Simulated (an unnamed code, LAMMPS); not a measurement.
# A ladder of settings on amorphous Cd13Zn17Se30 (60 atoms), part 3 of 3

One fixed geometry of amorphous Cd13Zn17Se30 (60 atoms) is solved on a ladder of settings. A setting counts as converged where the r.m.s. difference of forces stays under 1 % of the r.m.s. force.

unnamed code; Kohn-Sham DFT, PBE, PAW (set soft_2, large core), plane waves.

The cell: 13 Cd, 17 Zn and 30 Se. The quench rate of 5 K/ps is many orders above laboratory rates. The starting topology of bonds comes from the classical model. The Brillouin zone is sampled at Γ only, in a cell whose shortest periodic width is 12 Å.

So far. Step 9 (Own harder PAW set (660 eV)): Forces differ from the reference by 1.2 meV/Å r.m.s., 0.28 % of their size. Step 10 (Changed: scf.occupations.width = 0.1): Forces differ from the reference by 32 meV/Å r.m.s., 7.8 % of their size, far over a tolerance of 1 %; the energy by -5.1 meV/atom and the pressure by +0.027 GPa.

### Step 12. The reference in detail

With the settings judged, the reference run is read for its physics.

Neighbours are counted within 2.98 Å (Se-Zn), 3.23 Å (Se-Cd).

Length of the force by element and coordination:

```csv
element,coordination,atoms,mean length of the force (eV/Å),spread,least,most
Cd,all,13,0.588,0.322,0.235,1.32
Cd,2,1,0.359,0,0.359,0.359
Cd,3,2,0.529,0.150,0.379,0.68
Cd,4,10,0.622,0.351,0.235,1.32
Se,all,30,0.694,0.328,0.218,1.53
Se,3,10,0.640,0.264,0.303,1.18
Se,4,20,0.721,0.353,0.218,1.53
Zn,all,17,0.572,0.327,0.157,1.32
Zn,2,1,0.946,0,0.946,0.946
Zn,3,4,0.783,0.315,0.379,1.21
Zn,4,12,0.470,0.286,0.157,1.32
```

Bader charges by element and coordination:

```csv
element,coordination,atoms,mean Bader charge (e),spread,least,most
Cd,all,13,0.675,0.055,0.560,0.734
Cd,2,1,0.582,0,0.582,0.582
Cd,3,2,0.579,0.0182,0.560,0.597
Cd,4,10,0.704,0.0181,0.672,0.734
Se,all,30,-0.688,0.061,-0.769,-0.524
Se,3,10,-0.644,0.0743,-0.755,-0.524
Se,4,20,-0.709,0.0378,-0.769,-0.643
Zn,all,17,0.697,0.0663,0.515,0.741
Zn,2,1,0.515,0,0.515,0.515
Zn,3,4,0.643,0.0641,0.575,0.734
Zn,4,12,0.730,0.0068,0.713,0.741
```

States in the cell by windows of 1 eV, zero at the Fermi level; the larger projections on atomic orbitals stand beside the total:

```csv
from (eV),to (eV),total,Se p,Zn d,Cd d,Zn s,Se s
-14,-13,23.0,0.1,0.3,0.5,1.8,19.4
-13,-12,35.6,0.3,0.6,1.0,1.1,31.7
-12,-11,1.4,0.0,0.0,0.0,0.0,1.2
-11,-10,0.0,0.0,0.0,0.0,0.0,0.0
-10,-9,9.2,0.2,0.0,8.9,0.0,0.1
-9,-8,119.6,2.7,0.7,114.7,0.2,0.9
-8,-7,79.2,2.5,74.3,1.6,0.3,0.3
-7,-6,92.1,2.2,88.4,0.4,0.3,0.6
-6,-5,16.0,9.0,0.9,0.3,3.9,0.5
-5,-4,31.6,19.8,1.2,0.5,4.2,1.2
-4,-3,31.1,25.2,0.8,0.4,1.1,0.7
-3,-2,41.8,37.0,1.0,0.6,0.5,0.3
-2,-1,44.7,39.5,1.0,0.7,0.6,0.4
-1,0,15.6,12.9,0.2,0.1,0.6,0.3
0,1,10.0,4.9,0.1,0.0,1.3,0.3
1,2,15.5,3.9,0.0,0.0,3.9,0.6
2,3,24.9,6.1,0.0,0.0,5.2,0.7
3,4,26.3,4.1,0.0,0.0,3.4,0.3
```

The stored curve holds about 541 of the 644 electrons; the rest, give or take the few that broadening carries across the Fermi level, lie in deeper levels below its range.

The levels nearest the highest filled one (over half full), pooled over k-points and spins:

```csv
level less the highest filled one (eV),occupation
-0.777,2
-0.659,2
-0.549,2
-0.143,2.00
-0.0604,1.97
0,1.68
0.0804,0.35
0.204,0.003
0.296,0
0.627,0
0.863,0
1.11,0
```

Valence density in the bc plane at fractional x = 0.194, with atoms of Cd and Zn and Se within 0.2 Å of it. It is the smooth field of the valence electrons, not physical close to the nuclei.

Values in e/Å³, 13 rows by 16 columns, each cell a mean:
```
 1  1  0  0  0  0  0  0  0  0  0  0  0  0  0  0
 0  0  0  0  0  0  0  0  0  0  0  0  0  1  1  0
 0  0  0  0  1  1  1  0  0  0  1  1  0  1  1  0
 0  0  0  0  0  0  0  0  0  0  1  1  0  0  0  0
 0  0  0  0  0  0  0  0  0  0  0  0  0  0  0  0
 0  1  2  0  0  0  0  0  0  0  0  2 13  3  0  0
 0  6 15  2  0  0  1  4  1  0  0  1  7  2  0  0
 0  1  2  0  0  0  2 11  3  0  1  0  0  0  0  0
 1  1  0  0  0  0  0  1  0  0  1  1  0  0  0  0
 1  0  1  0  1  0  0  0  0  0  0  0  0  0  0  0
 0  0  0  3 12  1  0  0  0  0  2  9  1  0  0  0
 0  0  0  0  1  0  0  1  1  1  2  8  1  0  0  0
 0  0  0  0  0  0  0  1  1  0  0  0  0  0  0  0
```
Columns run along b (11.7 Å), rows up along c (11.7 Å). Atoms in or near the plane, at fractional coordinates: Cd at (0.78, 0.54), Cd at (0.14, 0.49), Zn at (0.70, 0.15), Zn at (0.26, 0.18), Se at (0.08, 0.28), Se at (0.67, 0.75), Se at (0.50, 0.07).

Electrostatic potential energy in the bc plane at fractional x = 0.194, with atoms of Cd and Zn and Se within 0.2 Å of it. With pseudopotentials it is smooth inside the atoms' cores, unlike the true potential.

Ten even steps from '0' (-49 eV) to '9' (10 eV), each cell a mean:
```
556888889999999988999999999999997
446899999999999988899999999988887
778999999988999876789999998655788
999999999644689987889888998534689
999999998300389999987312788756799
999999998522589999983000389988999
999999999888899999985000589999999
999999999999999999998756899999999
999999999999999999999999888899999
999988999999999999999997655689999
998655789999999999999986433579999
986434579999987778999986544579999
986444579999865456899998766789999
998666789999854345898888999999999
998888999999875556886336899999999
864479999999998788984004899999999
500028999999999999997557999999999
500017988889999999999989999999999
853368853358999999999876789999999
998999731147999999998632368999999
999999853358998644688521258999999
999999987789996000178754579999999
999998899999996000079988899999999
888987789999998533689999999999999
```
Columns run along b (11.7 Å; values clipped at the 3rd and 97th percentile), rows up along c (11.7 Å). Atoms in or near the plane, at fractional coordinates: Cd at (0.78, 0.54), Cd at (0.14, 0.49), Zn at (0.70, 0.15), Zn at (0.26, 0.18), Se at (0.08, 0.28), Se at (0.67, 0.75), Se at (0.50, 0.07).

Mean Bader charges: Cd +0.68, Se -0.69, Zn +0.70 e. Within 0.4 eV of the Fermi level the largest share is Se p (81 % of the projected weight).

### Step 13. Structure statistics

Bonds and neighbours are counted at the geometry of the runs.

Density 5.07 g/cm³, 26.97 Å³ an atom.

Pair distribution functions g(r), in bins of 0.2 Å:

```csv
r (Å),total,Se-Se,Se-Zn,Se-Cd,Zn-Zn,Zn-Cd,Cd-Cd
2.30,0.19,0.00,0.67,0.00,0.00,0.00,0.00
2.50,3.02,0.00,9.47,1.31,0.72,0.00,0.00
2.70,2.17,0.00,2.13,7.02,0.00,0.39,0.00
2.90,0.56,0.16,0.00,2.42,0.00,0.00,0.00
3.10,0.22,0.44,0.26,0.00,0.00,0.00,0.81
3.30,0.17,0.40,0.24,0.00,0.00,0.00,0.00
3.50,0.35,0.35,0.00,0.40,0.71,0.50,1.21
3.70,0.52,0.73,0.18,0.36,1.93,0.44,0.00
3.90,1.50,2.44,0.17,0.64,3.21,2.50,3.02
4.10,1.90,3.33,1.13,0.39,3.76,2.24,1.83
4.30,1.75,2.10,0.96,1.44,2.40,2.51,2.90
4.50,1.44,1.94,1.19,0.98,0.87,1.59,3.05
4.70,1.11,1.10,1.25,1.04,1.02,1.06,1.05
4.90,1.00,0.78,1.31,1.11,0.38,0.84,1.28
5.10,0.88,0.60,1.21,0.89,0.17,1.26,0.60
5.30,0.65,0.41,0.72,1.00,0.63,0.52,0.26
5.50,0.65,0.43,0.88,0.77,0.14,0.58,1.01
5.70,0.73,0.57,0.97,0.81,0.69,0.54,0.23
```

Bonds by pair of elements; cutoffs follow the first minimum of g(r), held within bounds set by covalent radii, and pairs that aren't listed don't count as bonded:

```csv
pair A-B,cutoff (Å),bonds,mean length (Å),spread (Å),shortest (Å),B about A,A about B
Se-Zn,2.98,62,2.53,0.083,2.38,2.07,3.65
Se-Cd,3.23,48,2.72,0.105,2.49,1.6,3.69
```

How many atoms have how many bonded neighbours:

```csv
element,mean,2,3,4
Cd,3.69,1,2,10
Se,3.67,0,10,20
Zn,3.65,1,4,12
```

Rings of the network by King's shortest-path rule, up to 12 atoms, one path for each pair of neighbours; H, halogens, alkali and alkaline-earth atoms are left out, and the last column divides by all other atoms, bonded or not:

```csv
ring size (atoms),rings,per network atom
6,64,1.07
8,37,0.617
10,5,0.083
```

For some of the pairs, g(r) has its first main peak near 4.1 Å (Se-Se), 2.5 Å (Se-Zn), 2.7 Å (Se-Cd) and 4.0 Å (Zn-Zn). By these cutoffs 77 % of Cd atoms have 4, 67 % of Se atoms have 4 and 71 % of Zn atoms have 4 bonded neighbours. Rings of 6 atoms are the most common (60 % of those counted); sizes run from 6 to 10.

The surroundings of Zn14, which has 3 bonded neighbours where the commonest count for Zn is 4, nearest first, numbered as they follow in the input and with coordinates relative to it.

```csv
atom,x,y,z,distance (Å),bonds,Fx,Fy,Fz (eV/Å)
Zn14,0.00,0.00,0.00,0.00,3,1.14,-0.39,-0.11
Se56,0.85,-0.21,2.31,2.47,3,-0.05,0.60,-0.37
Se48,0.35,-2.31,-0.92,2.51,3,-0.77,0.31,-0.01
Se49,1.04,1.79,-1.45,2.53,4,-0.30,0.77,0.53
Se33,-1.05,0.06,-3.16,3.33,3,-0.16,-0.42,0.40
Zn23,-2.01,-2.02,-2.34,3.69,4,0.26,-0.20,-0.52
Zn18,0.86,2.12,3.19,3.92,4,-0.35,-0.06,0.01
Zn19,3.25,-0.69,2.24,4.00,4,0.00,-0.07,-0.54
Se39,3.89,-0.98,-0.26,4.02,4,0.42,0.41,-0.04
Zn20,3.44,1.00,-1.90,4.05,4,0.35,-0.28,-0.03
Zn27,0.30,4.06,-0.32,4.08,2,0.07,-0.86,-0.38
```

The column of bonds counts only the pairs Se-Zn within 2.98 Å, Se-Cd within 3.23 Å; other neighbours, such as metal atoms beside each other in a compound, aren't counted, and periodic images can show an atom twice.

### Step 14. Summary of results

```json
{
 "free energy per atom": "-4018.3327 eV/atom",
 "pressure": "-0.2477 GPa",
 "r.m.s. force component": "0.4144 eV/Å",
 "wall time of the 8 DFT runs": "7.2 min"
}
```

What this shows: Tightening the reference moves its forces by 0.11 % with a cutoff of 600 eV, within the tolerance. No finished run tests a denser k-mesh on its own, so convergence there is open, and in a cell without a clear gap sampling can be the largest error. Of the other numerical variants, cutoff 250 eV (4.9 %) and scf.occupations.width = 0.1 (7.8 %) lie over 1 %. Among the changes of functional, dispersion, potentials or spin set against this reference that can be judged, functional revPBE moves the forces most, by 21 meV/Å r.m.s. (5.0 %). Left aside here: functional r2SCAN (small core, 500 eV) (76 meV/Å).

Counting bands leaves a spacing of only 0.080 eV (at Γ alone), which the smearing bridges: 2 levels are partly filled by over 2 %, so a gap, if any, is small at this level. With the cutoffs above, 77 % of Cd atoms have 4, 67 % of Se atoms have 4 and 71 % of Zn atoms have 4 bonded neighbours.

What to keep in mind: The force components of 0.41 eV/Å r.m.s. come partly from thermal motion and partly from the difference between the classical potential and DFT. The pressure of a single frame lacks the kinetic term.

Measured cost of this study's runs, whether or not they are used above (Zn17Cd13Se30, 60 atoms), on shared hosts:

| program | run | level | k-mesh | cutoff | hardware | runs | wall time |
| --- | --- | --- | --- | --- | --- | --- | --- |
| unnamed code | SCF and DOS | PBE | 1×1×1 | 420 eV | 4 threads of Intel Xeon Platinum 8488C (Sapphire Rapids) | 2 | 19 s to 2.9 min each |
| unnamed code | SCF and DOS | revPBE | 1×1×1 | 420 eV | 4 threads of Intel Xeon Platinum 8488C (Sapphire Rapids) | 1 | 23 s |
| unnamed code | SCF and DOS (altered settings) | PBE | 1×1×1 | 250 eV | 4 threads of Intel Xeon Platinum 8488C (Sapphire Rapids) | 1 | 12 s |
| unnamed code | SCF and DOS | PBE+D3(BJ) | 1×1×1 | 420 eV | 4 threads of Intel Xeon Platinum 8488C (Sapphire Rapids) | 1 | 22 s |
| unnamed code | SCF and DOS | r2SCAN | 1×1×1 | 500 eV | 4 threads of Intel Xeon Platinum 8488C (Sapphire Rapids) | 1 | 68 s |
| unnamed code | SCF and DOS | PBE | 1×1×1 | 600 eV | 4 threads of Intel Xeon Platinum 8488C (Sapphire Rapids) | 1 | 35 s |
| unnamed code | SCF and DOS | PBE | 1×1×1 | 660 eV | 4 threads of Intel Xeon Platinum 8488C (Sapphire Rapids) | 1 | 79 s |

[Logs are printed without paths, hosts, clocks, repeated set-up lines and the standing remarks that a program may print on its own settings, such as how far it seeks lower states.]

[Hosts, paths, dates, database ids (printed as entryN), source tags and the programs' standing remarks are cut or masked in the printed files.]
